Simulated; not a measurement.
## NaGeCl3 (built on the sites of a database entry of CsGeBr3): cost and accuracy of phonon frequencies

Wanted: the same phonon run on NaGeCl3 (built on the sites of a database entry of CsGeBr3) at several levels of theory.

Main program and level: unnamed code; DFT PBEsol, scalar-relativistic, plane waves, PAW, in the first sound run; inputs show where later runs differ.

The structure was built from a prototype and need not be the compound's stable phase.

**1. The structure**

It takes space group Pm-3m (No. 221, cubic). Conventional cell: a = 4.452 Å, b = 4.452 Å, c = 4.452 Å, α = 90.00°, β = 90.00°, γ = 90.00°. Nearest to Na lie 12 Cl at 3.15 Å. Nearest to Ge lie 6 Cl at 2.23 Å. Cl has 2 Ge at 2.23 Å and 4 Na at 3.15 Å nearest. Farther neighbours and most contacts between anions are not listed.

**2. Rough relaxation**

The start is far from rest, so a relaxation with loose tolerances brings it close first.

Contents of input.yaml:

```yaml
crystal:
  lattice:
    - [4.45199, 0.0, 0.0]
    - [0.0, 4.45199, 0.0]
    - [0.0, 0.0, 4.45199]
  atoms:
    - { symbol: Na, position: [0.0, 0.0, 0.0] }
    - { symbol: Ge, position: [0.5, 0.5, 0.5] }
    - { symbol: Cl, position: [0.5, 0.5, 0.0] }
    - { symbol: Cl, position: [0.5, 0.0, 0.5] }
    - { symbol: Cl, position: [0.0, 0.5, 0.5] }
kpoints:
  mp_grid: { grid: [4, 4, 4] }
hamiltonian:
  xc: pbesol
scf:
  occupations: { method: gaussian, width: 0.1 }
output:
  forces: true
  stress: true
  eigenvalues: true
relax:
  adjacent_minimum: "off"
  f_tol: 0.05
  max_steps: 80
  cell: { stress_tol: 0.5 }
```

Command:

```
$ dft run input.yaml --threads 8 --pin off --max-ram 14336MiB --backend cpu --events-out ev --progress --plain --runs-dir out
```

Numbers of over 12 decimals in the logs are rounded to 6 here.

The log of the run:

```text
The last accepted step is kept in <dir> (removed where the run ends without a failure and the disk answers)
Engine: dft, aarch64-unknown-linux-gnu
Pseudopotentials: kind: paw
Pseudopotential: Na, paw, valence charge 9, recommended cutoff 420 eV (normal), Na.paw
Pseudopotential: Ge, paw, valence charge 14, recommended cutoff 420 eV (normal), Ge.paw
[...]
cell:  # Å, volume = 135.8726 Å³
    - [5.140957, 0, 0]
    - [0, 5.140957, 0]
    - [0, 0, 5.140957]
  atoms:
    - { symbol: Na, position: [0, 0, 0] }
    - { symbol: Ge, position: [0.500000, 0.500000, 0.500000] }
    - { symbol: Cl, position: [0.500000, 0.500000, 0] }
    - { symbol: Cl, position: [0.500000, 0, 0.500000] }
    - { symbol: Cl, position: [0, 0.500000, 0.500000] }
[key lines of the parts left out:]
SCF converged after 7 iterations
Free energy (F): -8917.077253 eV
Fermi energy:    4.648885 eV
P = ⅓ Tr σ = 0.1280 GPa (1.280 kbar)
```

Wall time 3.1 s (8 threads of Arm Neoverse V2, shared host); peak memory 0.5 GiB; 17 s of CPU time.

The steps of the relaxation:

```tsv
step	energy less that of the first step (eV)	largest force component (eV/Å)	pressure (GPa)	volume (Å³)
1	0.0000	0.0000	28.49	88.24
2	-1.8076	0.0000	15.30	101.78
3	-2.7527	0.0000	5.90	116.65
4	-2.9999	0.0000	1.21	128.39
5	-3.0150	0.0000	-0.04	132.59
6*	-3.0848	0.0000	0.90	132.59
7	-3.0951	0.0000	0.13	135.87
8*	-3.0952	0.0000	0.13	135.87
```

Relaxation steps marked * repeat the geometry before them on a plane-wave basis chosen anew for their cell, so energy and pressure can jump there.

The run keeps the 48 symmetry operations that it works with, so distortions that break them were not tested.

```tsv
cell as run	before	after	change
a (Å)	4.452	5.141	+15.5 %
b (Å)	4.452	5.141	+15.5 %
c (Å)	4.452	5.141	+15.5 %
volume (Å³/atom)	17.65	27.17	+54.0 %
```

Final coordinates:

```xyz
5
Lattice="5.1410 0.0000 0.0000 0.0000 5.1410 0.0000 0.0000 0.0000 5.1410" Properties=species:S:1:pos:R:3 pbc="T T T"
Na    0.0000    0.0000    0.0000
Ge    2.5705    2.5705    2.5705
Cl    2.5705    2.5705    0.0000
Cl    2.5705    0.0000    2.5705
Cl    0.0000    2.5705    2.5705
```

A gap read on the k-mesh alone can miss the band edges.

Numbers from this step:

```yaml
pressure: 0.1280 GPa
volume_per_atom: 27.17 Å³
gap_on_the_k_mesh: 0.3839 eV
direct_gap_on_mesh: 0.3839 eV
```

In this step the volume went from 17.65 to 27.17 Å³/atom.

**3. Relaxation**

The cell and atoms are relaxed, since residual forces and stress would shift the frequencies.

Contents of input.yaml:

```yaml
crystal:
  lattice:
    - [5.1409570536, 0.0, 0.0]
    - [0.0, 5.1409570536, 0.0]
    - [0.0, 0.0, 5.1409570536]
  atoms:
    - { symbol: Na, position: [0.0, 0.0, 0.0] }
    - { symbol: Ge, position: [0.5, 0.5, 0.5] }
    - { symbol: Cl, position: [0.5, 0.5, 0.0] }
    - { symbol: Cl, position: [0.5, 0.0, 0.5] }
    - { symbol: Cl, position: [0.0, 0.5, 0.5] }
kpoints:
  mp_grid: { grid: [6, 6, 6] }
hamiltonian:
  xc: pbesol
scf:
  occupations: { method: gaussian, width: 0.02 }
output:
  forces: true
  stress: true
  eigenvalues: true
  write_density: true
  write_potential: true
  elf: true
  volumetric_format: npy
relax:
  adjacent_minimum: "off"
  f_tol: 0.005
  max_steps: 80
  cell: { stress_tol: 0.05 }
```

The log of the run:

```text
[...]
Crystal: 5 atoms, lattice volume = 135.873 Å³
Basis set: ecut = 420 eV, 2601 PW (Γ), exchange–correlation on 72×72×72 points (8 copies of the dense FFT grid, shifted against one another)
Bands: 27, of which v1, the nominal top of the filled ones, is band 22 counted from 1 (21 counted from 0)
Symmetry: 48 space group operations
[...]
k-points: 20 of 216
[...]
SCF iter   1: F=—  HF=-8917.145954 eV  |F-HF|=—  |Δ(HF+E_count)|=         —  Δρ=2.60e-3  dr2=1.09e-2  ethr=1.77e-3  ⟨swp⟩=6.7  Hψ=2405  notcnv=0
[...]
SCF iter   7: F=-8917.139571 eV  HF=-8917.139571 eV  |F-HF|=1.44e-10  |Δ(HF+E_count)|=   1.23e-8  Δρ=6.89e-6  dr2=6.97e-8  ethr=2.27e-10  ⟨swp⟩=10.5  Hψ=3817  notcnv=0
SCF 1 converged in 7 iterations: F = -8917.139571 eV  dr2 = 6.97e-8
[...]
relax step   1: F+E_penalty+E_count = -8917.13957096 eV  Δ(F+E_penalty+E_count) = +0.000e0 eV  max|allowed force component| = 3.813e-29 eV/Å  Δτ_max = 0.0000 Å  P = -0.159 GPa  Ω = 135.873 Å³  (7 SCF iters, dr2 threshold 1.00e-7 eV, accepted)
Crystal: 5 atoms, lattice volume = 135.407 Å³
[...]
SCF iter   5: F=-8917.139903 eV  HF=-8917.139903 eV  |F-HF|=4.13e-9  |Δ(HF+E_count)|=   3.00e-8  Δρ=3.48e-6  dr2=2.83e-8  ethr=1.43e-10  ⟨swp⟩=8.0  Hψ=3467  notcnv=0
SCF 2 converged in 5 iterations: F = -8917.139903 eV  dr2 = 2.83e-8
relax step   2: F+E_penalty+E_count = -8917.13990264 eV  Δ(F+E_penalty+E_count) = -3.317e-4 eV  max|allowed force component| = 7.343e-30 eV/Å  Δτ_max = 0.0000 Å  P = -0.057 GPa  Ω = 135.407 Å³  energy of the carried Pulay correction = +1.764e-5 eV  (5 SCF iters, dr2 threshold 6.28e-8 eV, accepted)
Crystal: 5 atoms, lattice volume = 135.146 Å³
[...]
SCF iter   6: F=-8917.139959 eV  HF=-8917.139959 eV  |F-HF|=1.60e-10  |Δ(HF+E_count)|=   3.64e-9  Δρ=2.67e-7  dr2=7.07e-11  ethr=1.86e-11  ⟨swp⟩=7.0  Hψ=2696  notcnv=0
SCF 3 converged in 6 iterations: F = -8917.139959 eV  dr2 = 7.07e-11
relax step   3: F+E_penalty+E_count = -8917.13995902 eV  Δ(F+E_penalty+E_count) = -5.638e-5 eV  max|allowed force component| = 2.879e-30 eV/Å  Δτ_max = 0.0000 Å  P = +0.000 GPa  Ω = 135.146 Å³  energy of the carried Pulay correction = +2.756e-5 eV  (6 SCF iters, dr2 threshold 8.17e-9 eV, accepted)
[...]
SCF iter   1: F=—  HF=-8917.139958 eV  |F-HF|=—  |Δ(HF+E_count)|=         —  Δρ=2.09e-6  dr2=2.53e-9  ethr=4.06e-7  ⟨swp⟩=3.0  Hψ=3685  notcnv=0
eigensolver tolerance schedule: the retry pair's looser diagonalisation over-reported the residual by 70757.75 of it (diagonalisation noise at an unbounded share of the residual, at the tolerance the schedule requests for it); recorded, not acted on — ethr = c·dr2/N_el stays at c = 1.0e-1
[...]
SCF iter   2: F=—  HF=-8917.139934 eV  |F-HF|=—  |Δ(HF+E_count)|=   2.43e-5  Δρ=1.54e-6  dr2=1.08e-9  ethr=5.74e-12  ⟨swp⟩=3.0  Hψ=1341  notcnv=0
[...]
SCF iter   4: F=-8917.139934 eV  HF=-8917.139934 eV  |F-HF|=1.82e-12  |Δ(HF+E_count)|=  6.73e-11  Δρ=1.38e-7  dr2=1.64e-11  ethr=1.00e-12  ⟨swp⟩=4.6  Hψ=2641  notcnv=0
SCF 4 converged in 4 iterations: F = -8917.139934 eV  dr2 = 1.64e-11
relax step   4: F+E_penalty+E_count = -8917.13993368 eV  Δ(F+E_penalty+E_count) = +2.534e-5 eV  max|allowed force component| = 4.661e-30 eV/Å  Δτ_max = 0.0000 Å  P = +0.000 GPa  Ω = 135.146 Å³  stress off target by 3.60e-4 GPa  SCF on the basis re-selected at this cell (its energy is not comparable with the rows above)  (4 SCF iters)
basis re-selected at this cell: Δ(F+E_penalty+E_count) = +2.534e-5 eV, ΔP = +0.000 GPa vs the last step (what re-selecting the basis moved, of the pressure what is left beyond the Pulay correction that the steps carried, after the strain that the cell walked since its last selection, with what the two solves' SCF thresholds leave and, on support functions, any second-order correction that the steps lacked; it is no m [...]
SCF converged after 4 iterations
Free energy (F): -8917.139934 eV
[...]
Internal energy: -8917.139934 eV  (E = F + TS)
E sigma→0 (E₀):  -8917.139934 eV
Fermi energy:    4.738306 eV
[...]
--- Stress (GPa, compression-positive) ---
        0.000360      -0.000000      -0.000000
       -0.000000       0.000360      -0.000000
       -0.000000      -0.000000       0.000360
  P = ⅓ Tr σ = 0.0004 GPa (0.004 kbar)
--- Band table (eV; the first three rows and the last of 20) ---
  k-point 0: bands = [... 18 lower, 0.7072, 0.7881, 0.7881, 0.7881, 5.4204, 9.4726, 9.4726, 9.4818, ... 1 higher]
  k-point 1: bands = [... 18 lower, 0.6640, 0.7651, 0.7651, 0.8284, 5.7173, 9.0287, 9.2767, 9.4144, ... 1 higher]
  k-point 2: bands = [... 18 lower, 0.5804, 0.7638, 0.7638, 1.3674, 6.4483, 7.1180, 8.5864, 9.4073, ... 1 higher]
  k-point 19: bands = [... 18 lower, 1.3598, 1.3598, 1.3598, 4.5584, 4.9194, 4.9194, 4.9194, 6.3895, ... 1 higher]
--- Relaxed structure (3 steps of the walk, 3 accepted, 1 SCFs on fresh bases) ---
[...]
cell:  # Å, volume = 135.1457 Å³
    - [5.131773, 0, 0]
    - [0, 5.131773, 0.0]
    - [0, 0, 5.131773]
  atoms:
    - { symbol: Na, position: [0, 0, 0] }
    - { symbol: Ge, position: [0.5, 0.5, 0.5] }
    - { symbol: Cl, position: [0.5, 0.5, 0] }
    - { symbol: Cl, position: [0.5, 0, 0.5] }
    - { symbol: Cl, position: [0, 0.5, 0.5] }
```

The job ended after 2.5 s (8 threads; peak memory 0.56 GiB; 16 s of CPU time).

Relaxation path:

```tsv
step	energy less that of the first step (eV)	largest force component (eV/Å)	pressure (GPa)	volume (Å³)
1	0.0000	0.0000	-0.16	135.87
2	-0.0003	0.0000	-0.06	135.41
3	-0.0004	0.0000	0.00	135.15
4*	-0.0004	0.0000	0.00	135.15
```

Relaxation steps marked * repeat the geometry before them on a plane-wave basis chosen anew for their cell, so energy and pressure can jump there.

Forces are held to the 48 operations that the run works with; a distortion that breaks them can't arise in this run.

```tsv
conventional cell, symmetrised	before	after	change
a (Å)	5.141	5.132	-0.2 %
b (Å)	5.141	5.132	-0.2 %
c (Å)	5.141	5.132	-0.2 %
volume (Å³/atom)	27.17	27.03	-0.5 %
```

The relaxed structure:

```xyz
5
Lattice="5.1318 0.0000 0.0000 0.0000 5.1318 0.0000 0.0000 0.0000 5.1318" Properties=species:S:1:pos:R:3 pbc="T T T"
Na    0.0000    0.0000    0.0000
Ge    2.5659    2.5659    2.5659
Cl    2.5659    2.5659    0.0000
Cl    2.5659    0.0000    2.5659
Cl    0.0000    2.5659    2.5659
```

Numbers from this step:

```
pressure           : 3.60e-4 GPa
gap on the k-mesh  : 0.3610 eV
volume per atom    : 27.03 Å³
direct gap on mesh : 0.3610 eV
```

Valence density in the ac plane at fractional y = 0.500, with atoms of Ge and Cl within 0.2 Å of it. It is the smooth field of the valence electrons, not physical close to the nuclei.

Ten steps, logarithmic in the rise over the least value, from '0' (0 e/Å³) to '9' (39 e/Å³), each cell a mean:
```
00001332321000
00001233210000
00000112100000
10000011100001
22100122100012
33211256411123
13211489621232
23211378521133
32100134210123
11000011100011
00000011100000
00000122210000
00001233320000
00001321321000
```
Columns run along a (5.1 Å), rows up along c (5.1 Å). Atoms in or near the plane, at fractional coordinates: Ge at (0.50, 0.50), Cl at (0.50, 0.00), Cl at (0.00, 0.50).

ELF in the ac plane at fractional y = 0.500, with atoms of Ge and Cl within 0.2 Å of it. It is the smooth field of the valence electrons, not physical close to the nuclei.

Ten even steps from '_' (0.01) to '@' (0.87), each cell a mean:
```
____..**@@@@##**@@@@%%==____
______--##@@@@@@@@%%++..____
==::____--++####**==..__..==
%%##--....::====--::__..++%%
@@@@##::::--======--::==%%@@
%%@@%%==--==::..--==--**@@@@
--%%@@++==--__....====##@@**
**%%@@++--==..__::====##@@##
@@@@%%----====--==--::++@@@@
@@%%++....----==--::..--##@@
##++..__..--++++==::..__--**
::..__..++%%@@@@%%##--____..
____..++%%@@%%%%@@@@##::____
____::##@@@@**--%%@@%%==____
```
Columns run along a (5.1 Å), rows up along c (5.1 Å). Atoms in or near the plane, at fractional coordinates: Ge at (0.50, 0.50), Cl at (0.50, 0.00), Cl at (0.00, 0.50).

Electrostatic potential energy in the ac plane at fractional y = 0.500, with atoms of Ge and Cl within 0.2 Å of it. With pseudopotentials it is smooth inside the atoms' cores, unlike the true potential.

Ten even steps from '0' (-48 eV) to '9' (8 eV), each cell a mean:
```
99998400179999
99999743689999
99999988899999
99999988899999
67999765689987
13798532368861
01687310258830
01687421368840
36898643579974
89999877899998
99999988999999
99999866799999
99999611379999
99998300169999
```
Columns run along a (5.1 Å; values clipped at the 3rd and 97th percentile), rows up along c (5.1 Å). Atoms in or near the plane, at fractional coordinates: Ge at (0.50, 0.50), Cl at (0.50, 0.00), Cl at (0.00, 0.50).

In this step the volume went from 27.17 to 27.03 Å³/atom.

**4. Tight relaxation**

Phonons need a cell at rest on their own settings, so the relaxation is repeated with tight tolerances on forces and stress, using the mesh and the filling of the phonon run that follows.

Contents of input.yaml:

```yaml
crystal:
  lattice:
    - [5.1317725211, 0.0, 0.0]
    - [0.0, 5.1317725211, 0.0]
    - [0.0, 0.0, 5.1317725211]
  atoms:
    - { symbol: Na, position: [0.0, 0.0, 0.0] }
    - { symbol: Ge, position: [0.5, 0.5, 0.5] }
    - { symbol: Cl, position: [0.5, 0.5, 0.0] }
    - { symbol: Cl, position: [0.5, 0.0, 0.5] }
    - { symbol: Cl, position: [0.0, 0.5, 0.5] }
kpoints:
  mp_grid: { grid: [6, 6, 6] }
hamiltonian:
  xc: pbesol
scf:
  occupations: { method: fixed }
output:
  forces: true
  stress: true
  eigenvalues: true
relax:
  adjacent_minimum: "off"
  f_tol: 0.001
  max_steps: 60
  cell: { stress_tol: 0.01 }
```

The log of the run:

```text
[...]
Crystal: 5 atoms, lattice volume = 135.146 Å³
Basis set: ecut = 420 eV, 2601 PW (Γ), exchange–correlation on 72×72×72 points (8 copies of the dense FFT grid, shifted against one another)
Bands: 27, of which v1, the nominal top of the filled ones, is band 22 counted from 1 (21 counted from 0)
Symmetry: 48 space group operations
[...]
k-points: 20 of 216
[...]
--- Relaxed structure (1 steps of the walk, 1 accepted, 1 SCFs on fresh bases) ---
[...]
cell:  # Å, volume = 135.1457 Å³
    - [5.1317725211, 0.0, 0.0]
    - [0.0, 5.1317725211, 0.0]
    - [0.0, 0.0, 5.1317725211]
  atoms:
    - { symbol: Na, position: [0.0, 0.0, 0.0] }
    - { symbol: Ge, position: [0.5, 0.5, 0.5] }
    - { symbol: Cl, position: [0.5, 0.5, 0.0] }
    - { symbol: Cl, position: [0.5, 0.0, 0.5] }
    - { symbol: Cl, position: [0.0, 0.5, 0.5] }
[key lines of the parts left out:]
SCF converged after 7 iterations
Free energy (F): -8917.139934 eV
Fermi energy:    4.558395 eV
P = ⅓ Tr σ = 0.0004 GPa (0.004 kbar)
```

It took 1.4 s on 8 threads; peak memory 0.54 GiB.

Little changed from the start: no atom moved by 0.005 Å and no cell edge by 0.1 %.

Numbers from this step:

| Quantity | Value |
| --- | --- |
| pressure | 3.58e-4 GPa |

The forces vanish by symmetry and the pressure is 0.000 GPa, within the tolerances set. The cell now holds 27.03 Å³/atom.

(Part 1 of 3 ends here.)

[Logs are printed without paths, hosts, clocks, repeated set-up lines and the standing remarks that a program may print on its own settings, such as how far it seeks lower states.]

[Hosts, paths, dates, database ids (printed as entryN), source tags and the programs' standing remarks are cut or masked in the printed files.]
